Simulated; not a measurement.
# GaSb/InP: band offsets and transmission through a thin layer, part 2 of 4

Aim: the band alignment of GaSb/InP and what a thin layer of the second crystal passes. The lead is GaSb zinc blende(111) and the layer set into it InP zinc blende(111), on a common net of side 4.214 Å (-4.2 % and +0.0 % against typed lattice constants near PBE's). Layer spacings come from each crystal relaxed along the normal on that net, and the joins take bond lengths estimated from both crystals. The first steps treat the bulk crystals alone. LDA has lattice constants of its own, so the true strain differs.

LDA DFT, plane waves, PAW files (the session's first sound run).

So far. Step 3 (Band edges, strain -0.0419, crystal GaSb zinc …): The searched edges give 0.182 eV, as on the mesh.

### Step 4. Relaxing along the normal, strain -0.0001, crystal InP zinc blende(111)

System of this step: InP. It takes space group F-43m (No. 216, cubic). Conventional cell: a = 5.960 Å, b = 5.960 Å, c = 5.960 Å, α = 90.00°, β = 90.00°, γ = 90.00°. Nearest to In lie 4 P at 2.58 Å. Nearest to P lie 4 In at 2.58 Å. Farther neighbours are not listed.

The crystal is held to the common net and relaxed along the normal.

The input, input.yaml:

```yaml
crystal:
  lattice:
    - [4.214, 0.0, 0.0]
    - [-2.107, 3.6494310515, 0.0]
    - [0.0, 0.0, 10.323633939]
  atoms:
    - { symbol: In, position: [0.0, 0.0, 0.0] }
    - { symbol: P, position: [0.0, 0.0, 0.25] }
    - { symbol: In, position: [0.3333333333, 0.6666666667, 0.3333333333] }
    - { symbol: P, position: [0.3333333333, 0.6666666667, 0.5833333333] }
    - { symbol: In, position: [0.6666666667, 0.3333333333, 0.6666666667] }
    - { symbol: P, position: [0.6666666667, 0.3333333333, 0.9166666667] }
kpoints:
  mp_grid: { grid: [6, 6, 4] }
scf:
  occupations: { method: fixed }
  max_iter: 120
hamiltonian:
  xc: lda
output: {}
relax:
  f_tol: 0.01
  max_steps: 40
  cell: { fix: [a, b, angles] }
```

Launch:

```console
$ dft run input.yaml --threads 4 --pin off --max-ram 10240MiB --backend cpu --events-out ev --progress --plain --runs-dir out
```

Numbers of over 12 decimals in the logs are rounded to 6 here.

The log of the run:

```text
[...]
Crystal: 6 atoms, lattice volume = 158.764 Å³
Basis set: ecut = 420 eV, 3125 PW (Γ)
Bands: 33, of which v1, the nominal top of the filled ones, is band 27 counted from 1 (26 counted from 0)
Symmetry: 18 space group operations
[...]
k-points: 24 of 144 (time reversal used)
[...]
SCF iter   1: F=—  HF=-18550.532567 eV  |F-HF|=—  |Δ(HF+E_count)|=         —  Δρ=8.21e-3  dr2=1.15e-1  ethr=1.77e-3  ⟨swp⟩=5.5  Hψ=3058  notcnv=0  defer=76
[...]
SCF iter   7: F=-18550.494676 eV  HF=-18550.494676 eV  |F-HF|=2.36e-9  |Δ(HF+E_count)|=   2.95e-8  Δρ=2.15e-6  dr2=1.30e-8  ethr=1.85e-10  ⟨swp⟩=5.0  Hψ=2654  notcnv=0
SCF 1 converged in 7 iterations: F = -18550.494676 eV  dr2 = 1.30e-8
[...]
relax step   1: F+E_penalty+E_count = -18550.49467602 eV  Δ(F+E_penalty+E_count) = +0.000e0 eV  max|allowed force component| = 4.040e-4 eV/Å  Δτ_max = 0.0000 Å  P = -4.122 GPa  Ω = 158.764 Å³  fix = [a, b, alpha, beta, gamma]  reactions: a -4.087, b -4.087 GPa  (7 SCF iters, dr2 threshold 1.00e-7 eV, accepted)
Crystal: 6 atoms, lattice volume = 151.025 Å³
Basis set: ecut = 420 eV, 2931 PW (Γ)
[...]
SCF iter   6: F=-18550.563193 eV  HF=-18550.563193 eV  |F-HF|=1.66e-8  |Δ(HF+E_count)|=   6.42e-7  Δρ=4.63e-6  dr2=2.67e-8  ethr=1.11e-9  ⟨swp⟩=5.4  Hψ=2633  notcnv=0
SCF 2 converged in 6 iterations: F = -18550.563193 eV  dr2 = 2.67e-8
relax step   2: F+E_penalty+E_count = -18550.56319326 eV  Δ(F+E_penalty+E_count) = -6.852e-2 eV  max|allowed force component| = 1.439e-2 eV/Å  Δτ_max = 0.0313 Å  P = -1.235 GPa  Ω = 151.025 Å³  energy of the carried Pulay correction = +1.592e-3 eV  fix = [a, b, alpha, beta, gamma]  reactions: a -2.601, b -2.601 GPa  (6 SCF iters, dr2 threshold 6.00e-7 eV, accepted)
Crystal: 6 atoms, lattice volume = 153.114 Å³
[...]
SCF iter   5: F=-18550.572349 eV  HF=-18550.572349 eV  |F-HF|=5.08e-8  |Δ(HF+E_count)|=   6.58e-8  Δρ=9.80e-6  dr2=1.48e-7  ethr=1.11e-9  ⟨swp⟩=5.1  Hψ=2932  notcnv=0
SCF 3 converged in 5 iterations: F = -18550.572349 eV  dr2 = 1.48e-7
relax step   3: F+E_penalty+E_count = -18550.57234921 eV  Δ(F+E_penalty+E_count) = -9.156e-3 eV  max|allowed force component| = 2.310e-2 eV/Å  Δτ_max = 0.0090 Å  P = -2.092 GPa  Ω = 153.114 Å³  energy of the carried Pulay correction = +1.154e-3 eV  fix = [a, b, alpha, beta, gamma]  reactions: a -3.055, b -3.055 GPa  (5 SCF iters, dr2 threshold 6.00e-7 eV, accepted)
[...]
relax step   4: F+E_penalty+E_count = -18550.57248232 eV  Δ(F+E_penalty+E_count) = -1.331e-4 eV  max|allowed force component| = 6.572e-3 eV/Å  Δτ_max = 0.0007 Å  P = -2.051 GPa  Ω = 153.026 Å³  energy of the carried Pulay correction = +1.173e-3 eV  fix = [a, b, alpha, beta, gamma]  reactions: a -3.061, b -3.061 GPa  (3 SCF iters, dr2 threshold 6.80e-8 eV, accepted)
[...]
SCF iter   5: F=-18550.571487 eV  HF=-18550.571487 eV  |F-HF|=7.28e-12  |Δ(HF+E_count)|=  9.82e-11  Δρ=8.76e-8  dr2=1.98e-11  ethr=1.00e-12  ⟨swp⟩=5.0  Hψ=2973  notcnv=0
SCF 5 converged in 5 iterations: F = -18550.571487 eV  dr2 = 1.98e-11
relax step   5: F+E_penalty+E_count = -18550.57148748 eV  Δ(F+E_penalty+E_count) = +9.948e-4 eV  max|allowed force component| = 6.331e-3 eV/Å  Δτ_max = 0.0000 Å  P = -2.055 GPa  Ω = 153.026 Å³  fix = [a, b, alpha, beta, gamma]  reactions: a -3.063, b -3.063 GPa  stress off target by 3.85e-2 GPa on what of the cell is left free  SCF on the basis re-selected at this cell (its energy is not comparable with the rows above)  (5 SCF iters)
[...]
SCF converged after 5 iterations
Free energy (F): -18550.571487 eV
[...]
Internal energy: -18550.571487 eV  (E = F + TS)
E sigma→0 (E₀):  -18550.571487 eV
Fermi energy:    6.702151 eV
[...]
--- Forces (eV/Å), atoms counted from 1 ---
  atom   1  In     0.00000000    -0.00000000     0.00633218
  atom   2  P      0.00000000     0.00000000    -0.00632938
  atom   3  In     0.00000000    -0.00000000     0.00633218
  atom   4  P      0.00000000     0.00000000    -0.00632938
  atom   5  In     0.00000000    -0.00000000     0.00633218
  atom   6  P      0.00000000     0.00000000    -0.00632938
  max |Σ_I F_I| component: 8.42e-6 eV/Å
--- Stress (GPa, compression-positive) ---
       -3.062657      -0.000000      -0.000000
        0.000000      -3.062657      -0.000000
        0.000000      -0.000000      -0.038526
  P = ⅓ Tr σ = -2.0546 GPa (-20.546 kbar)
--- Relaxed structure (4 steps of the walk, 4 accepted, 1 SCFs on fresh bases) ---
[...]
cell:  # Å, volume = 153.0261 Å³
    - [4.214000, 0, 0]
    - [-2.107000, 3.649431, 0]
    - [0, 0, 9.950518]
  atoms:
    - { symbol: In, position: [3.792572981737237e-19, 0, -0.00209159] }
    - { symbol: P, position: [-3.7925729817372346e-19, 0, 0.252092] }
    - { symbol: In, position: [0.333333, 0.666667, 0.331242] }
    - { symbol: P, position: [0.333333, 0.666667, 0.585425] }
    - { symbol: In, position: [0.666667, 0.333333, 0.664575] }
    - { symbol: P, position: [0.666667, 0.333333, 0.918758] }
```

It took 9.5 s on 4 threads of Arm Neoverse V2, shared host; peak memory 0.43 GiB.

Relaxation path:

| step | energy less that of the first step (eV) | largest force component (eV/Å) | pressure (GPa) | volume (Å³) |
| --- | --- | --- | --- | --- |
| 1 | 0.0000 | 0.0004 | -4.12 | 158.76 |
| 2 | -0.0685 | 0.0144 | -1.23 | 151.02 |
| 3 | -0.0777 | 0.0231 | -2.09 | 153.11 |
| 4 | -0.0778 | 0.0066 | -2.05 | 153.03 |
| 5* | -0.0768 | 0.0063 | -2.05 | 153.03 |

Relaxation steps marked * repeat the geometry before them on a plane-wave basis chosen anew for their cell, so energy and pressure can jump there.

The run keeps the 18 symmetry operations that it works with, so distortions that break them were not tested.

| cell as run | before | after | change |
| --- | --- | --- | --- |
| a (Å) | 4.214 | 4.214 | -0.0 % |
| b (Å) | 4.214 | 4.214 | -0.0 % |
| c (Å) | 10.324 | 9.951 | -3.6 % |
| volume (Å³/atom) | 26.46 | 25.50 | -3.6 % |

The atoms that moved most (Å, as changes of fractional coordinates times the final cell):

| atom | dx | dy | dz | length |
| --- | --- | --- | --- | --- |
| P4 | 0.000 | 0.000 | 0.021 | 0.021 |
| In1 | 0.000 | 0.000 | -0.021 | 0.021 |
| P2 | 0.000 | 0.000 | 0.021 | 0.021 |
| In3 | 0.000 | 0.000 | -0.021 | 0.021 |
| In5 | 0.000 | 0.000 | -0.021 | 0.021 |
| P6 | 0.000 | 0.000 | 0.021 | 0.021 |

The relaxed structure:

```cif
data_structure
_symmetry_space_group_name_H-M 'P 1'
_symmetry_Int_Tables_number 1
_cell_length_a 4.2140
_cell_length_b 4.2140
_cell_length_c 9.9505
_cell_angle_alpha 90.000
_cell_angle_beta 90.000
_cell_angle_gamma 120.000
_cell_volume 153.03
loop_
_atom_site_label
_atom_site_type_symbol
_atom_site_fract_x
_atom_site_fract_y
_atom_site_fract_z
_atom_site_occupancy
In1 In 0.00000 0.00000 0.99791 1
P2 P 0.00000 0.00000 0.25209 1
In3 In 0.33333 0.66667 0.33124 1
P4 P 0.33333 0.66667 0.58542 1
In5 In 0.66667 0.33333 0.66458 1
P6 P 0.66667 0.33333 0.91876 1
```

Numbers from this step:

| Quantity | Value |
| --- | --- |
| free energy | -18550.5715 eV |
| Fermi energy | 6.702 eV |
| pressure | -2.055 GPa |

The relaxation ends with a largest force component of 0.0063 eV/Å.

### Step 5. Band edges, strain -0.0001, crystal InP zinc blende(111)

The band edges of the next crystal.

The input, input.yaml:

```yaml
crystal:
  lattice:
    - [4.214, 0.0, 0.0]
    - [-2.107, 3.6494310515, 0.0]
    - [0.0, 0.0, 9.950517989]
  atoms:
    - { symbol: In, position: [0.0, 0.0, -0.0020915917] }
    - { symbol: P, position: [0.0, 0.0, 0.2520915917] }
    - { symbol: In, position: [0.3333333333, 0.6666666667, 0.3312417416] }
    - { symbol: P, position: [0.3333333333, 0.6666666667, 0.585424925] }
    - { symbol: In, position: [0.6666666667, 0.3333333333, 0.664575075] }
    - { symbol: P, position: [0.6666666667, 0.3333333333, 0.9187582584] }
kpoints:
  mp_grid: { grid: [8, 8, 4] }
  band_path: { path: [VBM, CBM], npoints: 24 }
scf:
  occupations: { method: fixed }
  max_iter: 120
hamiltonian:
  xc: lda
output:
  eigenvalues: true
checkpoint:
  write: InP.run
  compress: false
  write_wavefunctions: false
```

The log of the run:

```text
[...]
Crystal: 6 atoms, lattice volume = 153.026 Å³
Basis set: ecut = 420 eV, 2931 PW (Γ)
Bands: 33, of which v1, the nominal top of the filled ones, is band 27 counted from 1 (26 counted from 0)
Symmetry: 18 space group operations
[...]
k-points: 35 of 256 (time reversal used)
[...]
SCF iter   1: F=—  HF=-18550.624533 eV  |F-HF|=—  |Δ(HF+E_count)|=         —  Δρ=8.35e-3  dr2=1.11e-1  ethr=1.77e-3  ⟨swp⟩=5.6  Hψ=4439  notcnv=0  defer=111
[...]
SCF iter   7: F=-18550.588131 eV  HF=-18550.588131 eV  |F-HF|=1.11e-9  |Δ(HF+E_count)|=   3.59e-8  Δρ=2.19e-6  dr2=1.13e-8  ethr=1.85e-10  ⟨swp⟩=12.0  Hψ=4769  notcnv=0
SCF 1 converged in 7 iterations: F = -18550.588131 eV  dr2 = 1.13e-8
[...]
SCF converged after 7 iterations
Free energy (F): -18550.588131 eV
[...]
Internal energy: -18550.588131 eV  (E = F + TS)
E sigma→0 (E₀):  -18550.588131 eV
Fermi energy:    6.700326 eV
[...]
--- Band table (eV; the first three rows and the last of 35) ---
  k-point 0: bands = [... 23 lower, 5.6694, 6.5020, 6.5020, 6.7003, 6.9673, 7.7350, 7.7350, 10.4106, ... 2 higher]
  k-point 1: bands = [... 23 lower, 5.9003, 5.9003, 6.4048, 6.4048, 7.5938, 7.6697, 7.9235, 10.5544, ... 2 higher]
  k-point 2: bands = [... 23 lower, 6.1701, 6.1701, 6.1701, 6.1701, 7.5439, 8.0050, 8.0050, 10.8761, ... 2 higher]
  k-point 34: bands = [... 23 lower, 3.8862, 4.3480, 4.3480, 5.0217, 9.7389, 10.3067, 10.3067, 10.6814, ... 2 higher]
```

It took 15 s on 4 threads; peak memory 0.45 GiB.

This step gave:

```yaml
free_energy: -18550.5881 eV
fermi_energy: 6.700 eV
gap_on_the_k_mesh: 0.2669 eV
gap_on_path: 0.2639 eV, by band count; negative where bands overlap
edge_places_on_path: 0, 0.02727 1/A along the path
```

The electronic bands at the labelled points (eV, zero at the Fermi level (highest filled level under fixed occupations); v1 is the highest filled band, c1 the lowest empty one):

| point | v4 | v3 | v2 | v1 | c1 | c2 | c3 | c4 |
| --- | --- | --- | --- | --- | --- | --- | --- | --- |
| VBM | -1.01 | -0.28 | -0.20 | 0.00 | 0.33 | 1.06 | 1.06 | 3.71 |
| halfway | -1.02 | -0.22 | -0.20 | 0.00 | 0.29 | 1.04 | 1.04 | 3.71 |
| CBM | -1.03 | -0.20 | -0.20 | 0.00 | 0.27 | 1.03 | 1.03 | 3.71 |

The searched edges give 0.264 eV, against 0.267 eV on the mesh.

### Step 6. Transmission through the layer, stack GaSb 10 / InP 2, barrier thickness 3.62 Å

This step: LDA DFT, plane waves, PAW files; ballistic transmission by layer matching, the first crystal as both leads.

System of this step: GaSb (10) / InP (2). The cell holds 12 atoms: 5 Sb, 5 Ga, 1 P and 1 In. Cell: a = 4.214 Å, b = 4.214 Å, c = 20.860 Å, α = 90.0°, β = 90.0°, γ = 120.0°. Regions: 0: GaSb, 10 atoms (5 Sb and 5 Ga); 1: InP, 2 atoms (1 P and 1 In). The structure's axis is c.

The layer is set into the first crystal, whose middle serves as both leads. T(E) is solved over a window about the lead's gap, at the wavevectors (0, 0).

The input, input.yaml:

```yaml
crystal:
  lattice:
    - [4.214, 0.0, 0.0]
    - [-2.107, 3.6494310515, 0.0]
    - [0.0, 0.0, 20.8602278415]
  atoms:
    - { symbol: Sb, position: [0.0, 0.0, 0.0] }
    - { symbol: Ga, position: [0.3333333333, 0.6666666667, 0.0430353318] }
    - { symbol: Sb, position: [0.3333333333, 0.6666666667, 0.168199395] }
    - { symbol: Ga, position: [0.6666666667, 0.3333333333, 0.2112347268] }
    - { symbol: Sb, position: [0.6666666667, 0.3333333333, 0.33639879] }
    - { symbol: Ga, position: [0.0, 0.0, 0.3794341218] }
    - { symbol: Sb, position: [0.0, 0.0, 0.504598185] }
    - { symbol: Ga, position: [0.3333333333, 0.6666666667, 0.5476335168] }
    - { symbol: Sb, position: [0.3333333333, 0.6666666667, 0.67279758] }
    - { symbol: Ga, position: [0.6666666667, 0.3333333333, 0.7158329118] }
    - { symbol: P, position: [0.6666666667, 0.3333333333, 0.8265748761] }
    - { symbol: In, position: [0.0, 0.0, 0.8643302159] }
kpoints:
  mp_grid: { grid: [8, 8, 1] }
scf:
  occupations: { method: fermi_dirac, width: 0.02585 }
  max_iter: 120
hamiltonian:
  xc: lda
output:
  eigenvalues: true
  transmission:
    leads: [[4, 6]]
    kpoints: [[0.0, 0.0]]
    e_range: [-1.59, 2.11]
    de: 0.05
  write_potential: true
  write_density: true
  volumetric_format: npy
```

The log of the run:

```text
[...]
Crystal: 12 atoms, lattice volume = 320.803 Å³
Basis set: ecut = 420 eV, 6231 PW (Γ)
Bands: 95, of which v1, the nominal top of the filled ones, is band 79 counted from 1 (78 counted from 0)
Symmetry: 6 space group operations
[...]
k-points: 10 of 64 (time reversal used)
[...]
SCF iter   1: F=—  HF=-56398.805182 eV  |F-HF|=—  |Δ(HF+E_count)|=         —  Δρ=6.48e-3  dr2=1.06e-1  ethr=1.77e-3  ⟨swp⟩=6.8  Hψ=4224  notcnv=0  defer=10
[...]
SCF iter   8: F=-56398.774224 eV  HF=-56398.774224 eV  |F-HF|=4.50e-9  |Δ(HF+E_count)|=   1.25e-7  Δρ=2.31e-6  dr2=1.55e-8  ethr=6.33e-11  ⟨swp⟩=10.1  Hψ=4230  notcnv=0
SCF 1 converged in 8 iterations: F = -56398.774224 eV  dr2 = 1.55e-8
[...]
transmission: 5 of 28 steps passed
transmission: 8 of 28 steps passed
[...]
transmission: 28 of 28 steps passed
SCF converged after 8 iterations
Free energy (F): -56398.774224 eV
[...]
Internal energy: -56398.772734 eV  (E = F + TS)
E sigma→0 (E₀):  -56398.773479 eV
Entropy (-TS):   -0.001490 eV (-0.124 meV/atom)
Fermi energy:    8.058611 eV
[...]
--- Band table (eV; the first three rows and the last of 10) ---
  k-point 0: bands = [... 75 lower, 7.7205, 7.7977, 8.0223, 8.0483, 8.0483, 8.5447, 8.7318, 8.8718, ... 12 higher]
  k-point 1: bands = [... 75 lower, 7.1338, 7.5783, 7.6020, 7.7595, 8.9696, 9.4882, 9.7357, 9.8461, ... 12 higher]
  k-point 2: bands = [... 75 lower, 6.6948, 6.9290, 6.9985, 7.3142, 9.2188, 9.3356, 9.4461, 9.6031, ... 12 higher]
  k-point 9: bands = [... 75 lower, 5.5345, 5.9529, 5.9789, 6.1144, 9.2957, 9.7747, 9.8596, 10.3102, ... 12 higher]
--- Transmission ---
  basis      : 139 plane waves across, 28 finite elements along
  points     : 1, as listed
  energies   : 75 from -1.590000 to 2.110000 eV about the Fermi level, 0.050000 eV apart; the leads are filled to 0.000000 eV, and channels, transmission and decay are at 0.010000 eV
  crystal 0  : Sb1Ga1, at the sites [4, 6], period 3.5087 Å, over 17.54 Å; its Hamiltonian steps by up to 17.8 meV
    offset         : up to 0.0000 Å between an atom of the period and one for which it stands
    channels       : 2.000000e0 a spin
    conductance    : none, the energies end too early or step too widely for 300 K: set another output.transmission.e_range or a lower de, or, where they end at an eighth of basis.ecutwfc, a higher one
  junction   : crystal 0 to crystal 0, 8.77 to 26.12 Å
    transmission   : 4.030830e-1 a spin
[...]
```

Elapsed: 14 s, on 4 threads; peak memory 1 GiB.

Numbers from this step:

```
free energy                      : -56398.7742 eV
Fermi energy                     : 8.059 eV
potential step in the lower lead : 17.8 meV
```

One spin. Table of transmission, mean over the listed wavevectors by energy, zero at the Fermi level:

| energy (eV) | transmission, mean over the listed wavevectors |
| --- | --- |
| -1.390 | 0.974 |
| -1.190 | 0.978 |
| -0.990 | 1.17 |
| -0.790 | 1.39 |
| -0.590 | 1.56 |
| -0.390 | 1.68 |
| -0.290 | 1.71 |
| -0.190 | 1.66 |
| 0.010 | 0.403 |
| 0.210 | 0 |
| 0.410 | 0.283 |
| 0.610 | 0.855 |
| 0.810 | 0.940 |
| 0.860 | 0.946 |
| 1.010 | 0.906 |
| 1.210 | 0.156 |
| 1.410 | 0 |
| 1.610 | 0 |
| 1.810 | 0 |
| 2.010 | 0 |

Lower lead, k parallel (0, 0); values up to 1.5 1/Å, a degenerate pair printed once or twice; energies at which all values exceed this have no row. Im kz of the slowest decaying states against energy, zero at the Fermi level:

| energy (eV) | decay 1 (Å⁻¹) | decay 2 (Å⁻¹) | decay 3 (Å⁻¹) | decay 4 (Å⁻¹) |
| --- | --- | --- | --- | --- |
| -1.390 | 0.292 | 1.01 | 1.12 | 1.13 |
| -1.190 | 0.0828 | 0.932 | 1.10 | 1.15 |
| -0.990 | 0.865 | 1.08 | 1.15 | - |
| -0.790 | 0.800 | 1.06 | 1.15 | - |
| -0.590 | 0.734 | 1.05 | 1.14 | - |
| -0.390 | 0.664 | 1.03 | 1.13 | - |
| -0.190 | 0.590 | 1.01 | 1.12 | - |
| 0.010 | 0.0199 | 0.506 | 0.990 | 1.11 |
| 0.210 | 0.00648 | 0.156 | 0.407 | 0.970 |
| 0.410 | 0.214 | 0.275 | 0.949 | 1.09 |
| 0.610 | 0.248 | 0.928 | 1.07 | - |
| 0.810 | 0.270 | 0.906 | 1.06 | - |
| 1.010 | 0.282 | 0.883 | 1.04 | - |
| 1.210 | 0.287 | 0.858 | 1.03 | - |
| 1.410 | 0.113 | 0.287 | 0.833 | 1.01 |
| 1.610 | 0.147 | 0.281 | 0.807 | 0.992 |
| 1.810 | 0.164 | 0.270 | 0.779 | 0.973 |
| 2.010 | 0.171 | 0.253 | 0.750 | 0.955 |

Lower lead, k parallel (0, 0). Re kz of states that move upwards against energy, zero at the Fermi level:

| energy (eV) | channel 1 (Å⁻¹) | channel 2 (Å⁻¹) | channel 3 (Å⁻¹) |
| --- | --- | --- | --- |
| -1.390 | -0.145 | - | - |
| -1.190 | -0.125 | - | - |
| -0.990 | -0.622 | -0.622 | -0.105 |
| -0.790 | -0.495 | -0.495 | -0.0841 |
| -0.590 | -0.392 | -0.392 | -0.0631 |
| -0.390 | -0.299 | -0.299 | -0.0410 |
| -0.190 | -0.202 | -0.202 | -0.0143 |
| 0.010 | -0.0622 | -0.0622 | - |
| 0.210 | - | - | - |
| 0.410 | 0.0378 | - | - |
| 0.610 | -0.766 | 0.0656 | - |
| 0.810 | -0.559 | 0.0960 | - |
| 1.010 | -0.425 | 0.134 | - |
| 1.210 | -0.271 | 0.218 | - |
| 1.410 | - | - | - |

At the listed wavevectors the lead's channels close after +0.01 eV and open again at +0.26 eV (grid energies). At +0.46 eV, 0.2 eV over the upper of these grid energies, the mean transmission is 0.52, and at -0.19 eV it is 1.7. In the worse lead the potential repeats within 18 meV, which the program lets pass.

[end of part 2 of 4]

[Logs are printed without paths, hosts, clocks, repeated set-up lines and the standing remarks that a program may print on its own settings, such as how far it seeks lower states.]

[Hosts, paths, dates, database ids (printed as entryN), source tags and the programs' standing remarks are cut or masked in the printed files.]
